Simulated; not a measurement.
# VSi2As4 monolayer: dipole of the cell against applied field, fitted and tested on a withheld row

System: VSi2As4 monolayer, 4 As, 2 Si and 1 V in the cell. Cell as run: a = 3.534, b = 3.534, c = 27.778 Å, angles 90.0, 90.0, 120.0°, 7 atoms. From the study “VSi2As4 monolayer in a perpendicular field”.

Method: plane-wave DFT, PBEsol-D3(BJ), built-in PAW; response to a field along the normal, atoms held. The program's warnings: xc potential rough in thin density. There is no gap over 0.03 eV, with or without the field. For an open d or f shell that can be the fault of a semilocal functional without a Hubbard term. Spin-orbit coupling is left out. The outer anions sit over the metal atoms, one of several polytypes of such layers and not the lowest for every compound.

Results; the value marked ? is withheld:

```csv
applied field (V/Å),dipole of the cell (e·Å)
-0.25,-0.1782
-0.03,-0.0214
0,0.0000
0.03,0.0214
0.15,?
0.25,0.1782
```

Fit the rows given and predict the dipole of the cell at applied field = 0.15 V/Å.

**Law.** In a weak field the induced dipole is proportional to the field, so the points should lie on a straight line whose intercept is the permanent dipole. In symbols, p = c0 + c1 F, with dipole of the cell in e·Å.

**Fit.** Least squares on 5 rows: the means are 0 for F and 0 for the value; the sums about the means are Sxx = 0.1268 and Sxy = 0.090384. So c1 = Sxy/Sxx = 0.712808 and c0 = 0 − c1 × 0 = 0.

```csv
applied field (V/Å),computed,fit,computed − fit
-0.25,-0.1782,-0.17820,0.00000
-0.03,-0.0214,-0.02138,-0.00002
0,0.0000,0.00000,0.00000
0.03,0.0214,0.02138,0.00002
0.25,0.1782,0.17820,0.00000
```

The slope, 0.713 e Å²/V, is the response of the cell; times 14.40 eV Å it is a polarisability volume α of 10.3 Å³. Over the cell's area of 10.81 Å², 4πα/A = 11.9 Å, which in a slab model is d (1 − 1/ε).

**Prediction.** At applied field = 0.15 V/Å the law predicts 0.10692 e·Å. The computed value is 0.1069 e·Å, within one unit of its last digit of the prediction. The row lies between fitted rows, so this is an interpolation. The miss is of the size of the rounding of the printed values.

Measured cost of this study's runs, whether or not they are used above (PBEsol-D3(BJ), spin-polarised, VSi2As4, 7 atoms, k-mesh 18×18×1, cutoff 420 eV), all on 4 threads of Arm Neoverse V1, shared host:

| run | runs | wall time |
| --- | --- | --- |
| SCF, bands and DOS | 2 | 94 to 95 s each |
| SCF and bands | 4 | 72 to 76 s each |

[Logs are printed without paths, hosts, clocks, repeated set-up lines and the standing remarks that a program may print on its own settings, such as how far it seeks lower states.]

[Hosts, paths, dates, database ids (printed as entryN), source tags and the programs' standing remarks are cut or masked in the printed files.]

[Maps of the electrostatic potential energy from the program leave out the sawtooth potential of an applied field or a dipole correction, so their vacuum need not be flat; planar profiles and work functions include it.]
